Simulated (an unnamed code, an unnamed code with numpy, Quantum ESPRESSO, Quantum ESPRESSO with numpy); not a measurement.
## NaAgBr2 (invented, started as alpha-NaFeO2): band edges in two programs

Wanted: the same band-edge quantities of NaAgBr2 (invented, started as alpha-NaFeO2) from two programs at one cell.

Method: DFT PBEsol, scalar-relativistic, plane waves, GBRV ultrasoft pseudopotentials, in the first sound run; inputs show where later runs differ, in Quantum ESPRESSO 7.5 and the unnamed code.

This is a report of a sequence of runs, with most program output left out.

## 1. Set-up

The structure is trigonal, space group R-3m (No. 166). Conventional cell: a = 4.145 Å, b = 4.145 Å, c = 19.704 Å, α = 90.00°, β = 90.00°, γ = 120.00°. Nearest to Na lie 6 Br at 2.96 Å. Nearest to Ag lie 6 Br at 2.85 Å. Nearest to Br lie 3 Ag at 2.85 Å and 3 Na at 2.96 Å. Farther neighbours and most contacts between anions are not listed.

## 2. Ground state, Quantum ESPRESSO

The self-consistent density of the unstrained cell, on which its band runs build.

scf.in reads:

```
&CONTROL
  calculation = 'scf'
  prefix      = 'x'
  outdir      = './tmp'
  pseudo_dir  = './pseudo'
  tprnfor     = .true.
  tstress     = .true.
/
&SYSTEM
  ibrav       = 0
  nat         = 4
  ntyp        = 3
  ecutwfc     = 45.0
  ecutrho     = 270.0
  occupations = 'fixed'
  nbnd        = 23
/
&ELECTRONS
  conv_thr         = 1.0d-12
  mixing_beta      = 0.7
  electron_maxstep = 100
/
ATOMIC_SPECIES
 Na     22.9898  Na.upf
 Ag    107.8682  Ag.upf
 Br     79.9040  Br.upf
CELL_PARAMETERS angstrom
     2.072593190    1.196612236    6.568019842
    -2.072593190    1.196612236    6.568019842
     0.000000000   -2.393224472    6.568019842
ATOMIC_POSITIONS crystal
 Na     0.000000000   0.000000000   0.000000000
 Ag     0.500000000   0.500000000   0.500000000
 Br     0.245311784   0.245311784   0.245311784
 Br     0.754688216   0.754688216   0.754688216
K_POINTS automatic
 6 6 6 0 0 0
```

On the command line:

```console
> OMP_NUM_THREADS=1 mpirun -n 4 pw.x -nk 4 -in scf.in > scf.out
```

This step gave:

```
free energy                  : -6421.9552 eV
energy per atom              : -1605.4888 eV
volume per atom              : 24.43 Å³
pressure                     : -0.1823 GPa
gap on the ground-state mesh : 1.993 eV
```

At this level the gap is 1.99 eV on the k-mesh of the self-consistent run, which can miss the band edges.

## 3. Bands over the whole zone, Quantum ESPRESSO

A mesh of 12×12×12 points at fixed density shows where the extrema lie and feeds the interpolation.

nscf.in, as its differences from scf.in of step 2:

```diff
@@ -1,3 +1,4 @@
 &CONTROL
-  calculation = 'scf'
+  verbosity = 'high'
+  calculation = 'nscf'
   prefix      = 'x'
@@ -5,6 +6,5 @@
   pseudo_dir  = './pseudo'
-  tprnfor     = .true.
-  tstress     = .true.
 /
 &SYSTEM
+  nbnd = 31
   ibrav       = 0
@@ -15,5 +15,6 @@
   occupations = 'fixed'
-  nbnd        = 23
 /
 &ELECTRONS
+  diago_full_acc = .true.
+  diago_thr_init = 1.0d-9
   conv_thr         = 1.0d-12
@@ -36,2 +37,2 @@
 K_POINTS automatic
- 6 6 6 0 0 0
+ 12 12 12 0 0 0
```

On the command line:

```console
> OMP_NUM_THREADS=1 mpirun -n 4 pw.x -nk 4 -in nscf.in > nscf.out
```

Numbers from this step:

- gap on the band mesh: 1.993 eV

## 4. Effective masses, Quantum ESPRESSO

The curvature is taken from levels at small steps around each extremum, in 13 directions and at two step lengths.

bands.in, as its differences from nscf.in of step 3:

```diff
@@ -2,3 +2,3 @@
   verbosity = 'high'
-  calculation = 'nscf'
+  calculation = 'bands'
   prefix      = 'x'
@@ -36,3 +36,12 @@
  Br     0.754688216   0.754688216   0.754688216
-K_POINTS automatic
- 12 12 12 0 0 0
+K_POINTS crystal
+ 159
+   0.000000000  0.000000000  0.000000000 1
+   0.002638908 -0.002638908  0.000000000 1
+   0.001523574  0.001523574 -0.003047148 1
+   0.008362663  0.008362663  0.008362663 1
+   0.002943319 -0.000788660 -0.002154659 1
+   0.000788660 -0.002943319  0.002154659 1
+   0.007779285  0.004047306  0.005913295 1
+  -0.004047306 -0.007779285 -0.005913295 1
+      [... 151 more points cut here ...]
```

On the command line:

```console
> OMP_NUM_THREADS=1 mpirun -n 4 pw.x -nk 4 -in bands.in > bands.out
```

Numbers from this step:

```yaml
gap: 1.993 eV
least_direct_gap_at_the_extrema: 2.102 eV
```

Principal masses from central differences at 0.008 and 0.03 1/Å; none where several bands meet, where no mass tensor could be fitted or where the gap at the point is too small for a parabola; 0.04 and 0.08 1/Å away from Γ, extrapolated to zero step, since the plane-wave count jumps with k. Band extrema:

| band | point | k1 | k2 | k3 | valleys in the zone | degeneracy | E - E_VBM (eV) | direct gap there (eV) | m1 (m_e) | m2 (m_e) | m3 (m_e) | DOS mass of one valley (m_e) | conductivity mass (m_e) | non-parabolicity (1/eV) |
| --- | --- | --- | --- | --- | --- | --- | --- | --- | --- | --- | --- | --- | --- | --- |
| conduction | Γ | 0 | 0 | 0 | 1 | 1 | 1.993 | 2.102 | 0.249 | 0.249 | 0.253 | 0.25 | 0.25 | - |
| valence | T | 0.5 | 0.5 | 0.5 | 1 | 2 | 0 | 3.514 | - | - | - | - | - | - |
| valence | F | 0 | -0.5 | 0.5 | 3 | 1 | -0.0743 | 3.441 | 0.592 | 2.14 | 9.79 | 2.32 | 1.33 | - |

Cartesian directions of the cell. Directional masses, by row:

| band | point | branch from the edge | offset from the edge (eV) | m along 100 (m_e) | m along 010 (m_e) | m along 001 (m_e) | m along 110 (m_e) | m along 101 (m_e) | m along 011 (m_e) | m along 111 (m_e) |
| --- | --- | --- | --- | --- | --- | --- | --- | --- | --- | --- |
| conduction | Γ | 1 | 0 | 0.249 | 0.249 | 0.253 | 0.249 | 0.251 | 0.251 | 0.25 |
| valence | T | 1 | 0 | 3.08 | 3.07 | 3.55 | 3.07 | 3.29 | 3.27 | 3.23 |
| valence | T | 2 | 0 | 0.418 | 0.418 | 3.55 | 0.418 | 0.747 | 0.748 | 0.591 |
| valence | F | 1 | 0 | 1.97 | 0.773 | 2.16 | 4.53 | 2.37 | 1.23 | 4.09 |
| valence | F | 2 | 0.0224 | 1.45 | 1.71 | 0.775 | 1.38 | 0.575 | 0.717 | 0.59 |

The refined gap is 1.993 eV, within a few meV of the value on the ground-state mesh.

## 5. Transport from the interpolated bands, Quantum ESPRESSO

Boltzmann transport with one relaxation time: doping only moves the chemical potential, and τ drops out of the Seebeck and Hall coefficients.

This step: DFT PBEsol, scalar-relativistic, plane waves, GBRV ultrasoft pseudopotentials (Quantum ESPRESSO with numpy post-processing).

Numbers from this step:

```
hole density-of-states mass at 300 K     : 4.31 m_e, all valleys
electron density-of-states mass at 300 K : 0.252 m_e, all valleys; rough where light
gap used                                 : 1.993 eV
```

Mean of the diagonal. Seebeck coefficient against n-type doping:

| n-type doping (cm^-3) | 300 K (μV/K) | 600 K (μV/K) | 900 K (μV/K) |
| --- | --- | --- | --- |
| 1.0e17 | -514 | -605 | -660 |
| 1.0e18 | -318 | -408 | -462 |
| 3.0e18 | -228 | -315 | -368 |
| 1.0e19 | -139 | -217 | -268 |
| 3.0e19 | -76.9 | -137 | -182 |
| 1.0e20 | -36.7 | -72.2 | -104 |
| 3.0e20 | -19.7 | -37.6 | -55.9 |
| 1.0e21 | -8.6 | -18.2 | - |

Mean of the diagonal. Table of Seebeck coefficient by p-type doping:

| p-type doping (cm^-3) | 300 K (μV/K) | 600 K (μV/K) | 900 K (μV/K) |
| --- | --- | --- | --- |
| 1.0e17 | 934 | 1053 | 1085 |
| 1.0e18 | 735 | 854 | 887 |
| 3.0e18 | 641 | 760 | 793 |
| 1.0e19 | 538 | 656 | 689 |
| 3.0e19 | 445 | 561 | 594 |
| 1.0e20 | 347 | 458 | 491 |
| 3.0e20 | 267 | 365 | 396 |
| 1.0e21 | 196 | 265 | 293 |

Settings: bands on 12×12×12 points, 1084 star functions (5 a point), sums on 81×81×81; no shift of the gap.

## 6. Deformation potentials, Quantum ESPRESSO

Levels of different cells share no zero. Differences between bands need none; single edges are taken against the potential at the nuclei and a deep semicore band.

Numbers from this step:

```
modulus for uniform scaling (Voigt)     : 32.8 GPa
conduction volume potential             : -3.391 eV, from the deepest semicore band
valence volume potential                : -1.772 eV, from the deepest semicore band
bulk modulus                            : 32.5 GPa
volume deformation potential of the gap : -1.619 eV, dE_gap/dlnV
pressure coefficient of the gap         : 49.6 meV/GPa
```

Central differences at +-0.01; hydro per unit volume strain; mean over a degenerate set; potential at the nuclei: smooth potential under a Gaussian of 0.2 Å, mean over atoms; neither reference gives absolute potentials. Deformation, by row:

| strain | band | point | kx (Å⁻¹) | ky (Å⁻¹) | kz (Å⁻¹) | dE/d(strain), from the electrostatic potential at the nuclei (eV) | the same from the deepest semicore band (eV) | lowest branch less the mean (eV) | highest branch less the mean (eV) |
| --- | --- | --- | --- | --- | --- | --- | --- | --- | --- |
| hydro | conduction | Γ | 0 | 0 | 0 | -2.7 | -3.391 | - | - |
| hydro | valence | T | 0 | 0 | -0.478 | -1.081 | -1.772 | 0 | 0 |
| zz | conduction | Γ | 0 | 0 | 0 | -2.299 | -3.569 | - | - |
| zz | valence | T | 0 | 0 | -0.478 | -0.727 | -1.996 | 0 | 0 |

One per cent more volume, by uniform scaling, moves the gap of 1.99 eV by -16 meV.

## 7. Bands over the whole zone, the unnamed code

This step: DFT PBEsol, scalar-relativistic, plane waves, PAW; PAW set soft_1 (unnamed code).

input.yaml reads:

```yaml
crystal:
  lattice:
    - [2.0725931899, 1.1966122361, 6.568019842]
    - [-2.0725931899, 1.1966122361, 6.568019842]
    - [0.0, -2.3932244722, 6.568019842]
  atoms:
    - { symbol: Na, position: [0.0, 0.0, 0.0] }
    - { symbol: Ag, position: [0.5, 0.5, 0.5] }
    - { symbol: Br, position: [0.245311784, 0.245311784, 0.245311784] }
    - { symbol: Br, position: [0.754688216, 0.754688216, 0.754688216] }
kpoints:
  mp_grid: { grid: [9, 9, 9] }
  band_path:
    path:
      - [[0.0, 0.0, 0.0], [0.5, 0.5, 0.5], [0.8112051, 0.1887949, 0.5]]
      - [[0.5, -0.1887949, 0.1887949], [0.5, 0.0, 0.0], [0.0, 0.0, 0.0], [0.34439745, -0.34439745, 0.0]]
      - [[0.65560255, 0.0, 0.34439745], [0.5, 0.0, 0.5], [0.0, 0.0, 0.0]]
    npoints: 8
hamiltonian:
  xc: pbesol
  pseudopotentials: { kind: paw, paw: { folder: soft_1 }, xc_functional: pbe }
scf:
  occupations: { method: gaussian, width: 0.01 }
  n_extra_bands: 10
output:
  eigenvalues: true
  boltztrap: { nscf_kmesh: [12, 12, 12] }
checkpoint:
  read: start.run
  write: ck
  compress: false
  write_wavefunctions: false
  write_every: 100000
```

On the command line:

```console
> dft run input.yaml --threads 4 --pin off --max-ram 9216MiB --backend cpu --events-out ev --progress --plain --runs-dir out
```

It took 7 s on 4 threads; peak memory 0.58 GiB.

This step gave:

```yaml
free_energy: -14474.7559 eV
energy_per_atom: -3618.6890 eV
volume_per_atom: 24.43 Å³/atom
gap_on_the_ground_state_mesh: 1.998 eV
direct_gap_on_the_ground_state_mesh: 2.104 eV
```

The electronic bands at the labelled points (eV, zero at the Fermi level of the run; v1 is the highest filled band, c1 the lowest empty one):

| point | v4 | v3 | v2 | v1 | c1 | c2 | c3 | c4 |
| --- | --- | --- | --- | --- | --- | --- | --- | --- |
| Γ | -2.31 | -2.14 | -1.10 | -1.10 | 1.00 | 3.38 | 6.49 | 6.49 |
| halfway | -2.38 | -2.38 | -1.05 | -1.05 | 1.68 | 3.38 | 6.65 | 6.65 |
| T | -2.45 | -2.45 | -1.00 | -1.00 | 2.52 | 3.18 | 6.27 | 6.85 |
| halfway | -2.51 | -2.32 | -1.69 | -1.23 | 3.25 | 4.50 | 5.80 | 6.27 |
| H2 | -2.61 | -2.57 | -1.52 | -1.38 | 3.46 | 4.88 | 5.66 | 6.16 |
| jump to H0 | -2.61 | -2.57 | -1.52 | -1.38 | 3.46 | 4.88 | 5.66 | 6.16 |
| halfway | -2.71 | -2.52 | -1.49 | -1.44 | 3.57 | 5.55 | 5.81 | 5.90 |
| L | -2.89 | -2.69 | -1.52 | -1.24 | 3.19 | 4.43 | 5.96 | 6.19 |
| halfway | -2.46 | -2.36 | -1.49 | -1.24 | 2.79 | 4.37 | 5.44 | 6.87 |
| Γ | -2.31 | -2.14 | -1.10 | -1.10 | 1.00 | 3.38 | 6.49 | 6.49 |
| halfway | -2.61 | -2.27 | -1.58 | -1.17 | 3.16 | 4.56 | 5.35 | 6.91 |
| S0 | -2.60 | -2.57 | -1.50 | -1.40 | 3.48 | 5.15 | 5.47 | 6.20 |
| jump to S2 | -2.60 | -2.57 | -1.50 | -1.40 | 3.48 | 5.15 | 5.47 | 6.20 |
| halfway | -2.73 | -2.64 | -1.32 | -1.21 | 2.81 | 4.20 | 5.62 | 5.98 |
| F | -2.89 | -2.73 | -1.09 | -1.07 | 2.37 | 3.56 | 5.47 | 6.74 |
| halfway | -2.55 | -2.41 | -1.27 | -1.17 | 2.75 | 3.86 | 5.61 | 6.92 |
| Γ | -2.31 | -2.14 | -1.10 | -1.10 | 1.00 | 3.38 | 6.49 | 6.49 |

The path shows an indirect gap of 2.00 eV (valence top at T, conduction bottom at Γ). The least direct gap is 2.10 eV.

## 8. Effective masses, the unnamed code

input.yaml, the sections that differ from step 7:

```yaml
kpoints:
  mp_grid: { grid: [9, 9, 9] }
output:
  eigenvalues: true
  eigenstates:
    kpoints:
      - [0.0, 0.0, 0.0]
      - [0.002638908, -0.002638908, 0.0]
      - [0.001523574, 0.001523574, -0.003047148]
      - [0.008362663, 0.008362663, 0.008362663]
      - [0.002943319, -0.00078866, -0.002154659]
      - [0.00078866, -0.002943319, 0.002154659]
      - [0.007779285, 0.004047306, 0.005913295]
      - [-0.004047306, -0.007779285, -0.005913295]
      [... 151 more points cut here ...]
# crystal, hamiltonian, scf, checkpoint: as in step 7
```

The job ended after 5.7 s (4 threads; peak memory 0.55 GiB; 22 s of CPU time).

This step gave:

- gap: 1.995 eV
- least direct gap at the extrema: 2.104 eV

Principal masses from central differences at 0.008 and 0.03 1/Å; none where several bands meet, where no mass tensor could be fitted or where the gap at the point is too small for a parabola. Band extrema:

| band | point | k1 | k2 | k3 | valleys in the zone | degeneracy | E - E_VBM (eV) | direct gap there (eV) | m1 (m_e) | m2 (m_e) | m3 (m_e) | DOS mass of one valley (m_e) | conductivity mass (m_e) | non-parabolicity (1/eV) |
| --- | --- | --- | --- | --- | --- | --- | --- | --- | --- | --- | --- | --- | --- | --- |
| conduction | Γ | 0 | 0 | 0 | 1 | 1 | 1.995 | 2.104 | 0.249 | 0.25 | 0.254 | 0.251 | 0.251 | - |
| valence | T | -0.5 | -0.5 | -0.5 | 1 | 2 | 0 | 3.516 | - | - | - | - | - | - |
| valence | F | 0 | -0.5 | -0.5 | 3 | 1 | -0.0736 | 3.442 | 0.605 | 2.23 | 8.69 | 2.27 | 1.35 | - |

Cartesian directions of the cell. Directional masses, by row:

| band | point | branch from the edge | offset from the edge (eV) | m along 100 (m_e) | m along 010 (m_e) | m along 001 (m_e) | m along 110 (m_e) | m along 101 (m_e) | m along 011 (m_e) | m along 111 (m_e) |
| --- | --- | --- | --- | --- | --- | --- | --- | --- | --- | --- |
| conduction | Γ | 1 | 0 | 0.249 | 0.25 | 0.253 | 0.249 | 0.252 | 0.252 | 0.251 |
| valence | T | 1 | 0 | 3.05 | 3.07 | 3.57 | 3.07 | 3.29 | 3.28 | 3.22 |
| valence | T | 2 | 0 | 0.418 | 0.418 | 3.57 | 0.418 | 0.749 | 0.748 | 0.591 |
| valence | F | 1 | 0 | 1.96 | 0.774 | 2.15 | 4.5 | 2.37 | 1.24 | 4.09 |
| valence | F | 2 | 0.0225 | 1.45 | 1.71 | 0.778 | 1.37 | 0.577 | 0.715 | 0.591 |

The refined gap is 1.995 eV, within a few meV of the value on the ground-state mesh.

## 9. Transport from the interpolated bands, the unnamed code

This step: DFT PBEsol, scalar-relativistic, plane waves, PAW; PAW set soft_1 (unnamed code with numpy post-processing).

This step gave:

| Quantity | Value |
| --- | --- |
| hole density-of-states mass at 300 K | 4.32 m_e, all valleys |
| electron density-of-states mass at 300 K | 0.254 m_e, all valleys; rough where light |
| gap used | 1.995 eV |

Mean of the diagonal. The Seebeck coefficient by n-type doping:

| n-type doping (cm^-3) | 300 K (μV/K) | 600 K (μV/K) | 900 K (μV/K) |
| --- | --- | --- | --- |
| 1.0e17 | -514 | -605 | -660 |
| 1.0e18 | -317 | -408 | -462 |
| 3.0e18 | -228 | -315 | -368 |
| 1.0e19 | -139 | -217 | -268 |
| 3.0e19 | -77.3 | -138 | -182 |
| 1.0e20 | -36.8 | -72.3 | -104 |
| 3.0e20 | -19.6 | -37.6 | -56 |
| 1.0e21 | -8.6 | -18.3 | - |

Mean of the diagonal. Table of Seebeck coefficient by p-type doping:

| p-type doping (cm^-3) | 300 K (μV/K) | 600 K (μV/K) | 900 K (μV/K) |
| --- | --- | --- | --- |
| 1.0e17 | 935 | 1053 | 1085 |
| 1.0e18 | 736 | 854 | 887 |
| 3.0e18 | 642 | 760 | 793 |
| 1.0e19 | 539 | 656 | 689 |
| 3.0e19 | 446 | 562 | 594 |
| 1.0e20 | 348 | 458 | 491 |
| 3.0e20 | 268 | 365 | 396 |
| 1.0e21 | 197 | 265 | 293 |

Settings: bands on 12×12×12 points, 1084 star functions (5 a point), sums on 81×81×81; no shift of the gap.

The thermal density-of-states mass of electrons, 0.25 mₑ, agrees with 0.25 mₑ from the curvature and the valley count.

## 10. Deformation potentials, the unnamed code

Numbers from this step:

```
modulus for uniform scaling (Voigt)     : 32.5 GPa
conduction volume potential             : -3.421 eV, from the deepest semicore band
valence volume potential                : -1.791 eV, from the deepest semicore band
longitudinal constants                  : 48.3, 48.3, 40.6 GPa, along x, y and z of the run's Cartesian frame, ions relaxed
effective acoustic potentials           : 3.46, 2.06 eV, electrons and holes, as the scattering model takes them: the volume part, with a shear part where a uniaxial potential or b and d were obtained; below cubic symmetry the r.m.s. over the strain directions that were run, each counted once
bulk modulus                            : 32.2 GPa
volume deformation potential of the gap : -1.63 eV, dE_gap/dlnV
pressure coefficient of the gap         : 50.6 meV/GPa
```

Central differences at +-0.005; hydro per unit volume strain; mean over a degenerate set; potential at the nuclei: smooth potential under a Gaussian of 0.2 Å, mean over atoms; neither reference gives absolute potentials. Deformation, by row:

| strain | band | point | kx (Å⁻¹) | ky (Å⁻¹) | kz (Å⁻¹) | dE/d(strain), from the electrostatic potential at the nuclei (eV) | the same from the deepest semicore band (eV) | lowest branch less the mean (eV) | highest branch less the mean (eV) |
| --- | --- | --- | --- | --- | --- | --- | --- | --- | --- |
| hydro | conduction | Γ | 0 | 0 | 0 | - | -3.421 | - | - |
| hydro | valence | T | 0 | 0 | -0.478 | - | -1.791 | 0 | 0 |
| xx | conduction | Γ | 0 | 0 | 0 | - | -3.336 | - | - |
| xx | valence | T | 0 | 0 | -0.478 | - | -1.683 | -1.358 | 1.358 |
| zz | conduction | Γ | 0 | 0 | 0 | - | -3.574 | - | - |
| zz | valence | T | 0 | 0 | -0.478 | - | -1.942 | 0 | 0 |

One per cent more volume, by uniform scaling, moves the gap of 2.00 eV by -16 meV.

## 11. Zone-centre phonons and dielectric response, the unnamed code

The response to fields and displacements at Γ gives ε∞, the Born charges and the optical modes.

This step: DFT PBEsol, scalar-relativistic, plane waves, PAW; PAW set soft_1 (unnamed code).

input.yaml, the sections that differ from step 8:

```yaml
scf:
  occupations: { method: fixed }
output:
  eigenvalues: true
phonons:
  method: dfpt
  dielectric: true
  rigid_motions: translations
# crystal, kpoints, hamiltonian: as in step 8
# checkpoint: removed
```

The job ended after 3.5 min (4 threads; peak memory 2.3 GiB; 13 min of CPU time).

Numbers from this step:

| Quantity | Value |
| --- | --- |
| VBM k | 0.4444, 0.4444, 0.4444 |
| CBM k | 0, 0, 0 |
| point group | -3m |

ε∞:

```
4.29 0.00 0.00
0.00 4.29 0.00
0.00 0.00 3.91
```

ε₀ (ions relaxed, fixed cell):

```
9.61 0.00 0.00
0.00 9.61 0.00
0.00 0.00 9.30
```

Born charge (rows field, columns displacement) (e), principal values of the symmetric part by kind of site:

| atom | atoms with these values | low | middle | high | mean |
| --- | --- | --- | --- | --- | --- |
| Na1 | 1 | 1.15 | 1.15 | 1.45 | 1.25 |
| Ag2 | 1 | 1.01 | 1.49 | 1.49 | 1.33 |
| Br3 | 2 | -1.32 | -1.32 | -1.23 | -1.29 |

In full for Na1:

```
1.15 0.00 0.00
0.00 1.15 0.00
0.00 0.00 1.45
```

The ions raise the dielectric constant from 4.16 to 9.51, as means over the axes. At Γ itself the modes leave out the LO-TO term; with it the longitudinal polar modes lie above their transverse partners.

## 12. Outcome

| Property | Result |
| --- | --- |
| gap | 1.99 (Quantum ESPRESSO), 2.00 (unnamed code) eV |
| electron conductivity mass | 0.25 (Quantum ESPRESSO), 0.251 (unnamed code) mₑ |
| Seebeck, n-type 1e19 cm⁻³, 300 K | -139 (Quantum ESPRESSO), -139 (unnamed code) µV/K |
| Seebeck, p-type 1e19 cm⁻³, 300 K | 538 (Quantum ESPRESSO), 539 (unnamed code) µV/K |
| volume deformation potential of the gap | -1.62 (Quantum ESPRESSO), -1.63 (unnamed code) eV |
| pressure coefficient of the gap | 49.6 (Quantum ESPRESSO), 50.6 (unnamed code) meV/GPa |
| bulk modulus | 32.5 (Quantum ESPRESSO), 32.2 (unnamed code) GPa |

What this shows: The gaps differ by 2 meV. Among the quantities of the table that exceed 0.2 in their units, and the masses, the largest relative difference is in the pressure coefficient of the gap (2.0 %), and the median over these 7 is 0.5 %. The programs use different potentials, which explains part of the differences. Potentials of a single edge depend on each program's reference level, so only differences of edges are ranked here. The runs shown took, of CPU time, 14 min in the unnamed code, on shared hosts. The structure was relaxed in Quantum ESPRESSO beforehand. The strained runs behind the potentials are not shown. Semilocal functionals usually give gaps that are too small, and light masses that are too light along with them. Spin–orbit coupling is left out, which can shift and split bands of the heavier elements. The structure was built on a prototype and is not known to exist; its stability against other structures was not tested. The PAW files were made for PBE, whichever functional acts on the valence electrons.

[Launcher and loader lines and one remark on files are left out of these logs.]

[Logs are printed without paths, hosts, clocks, repeated set-up lines and the standing remarks that a program may print on its own settings, such as how far it seeks lower states.]

[Hosts, paths, dates, database ids (printed as entryN), source tags and the programs' standing remarks are cut or masked in the printed files.]
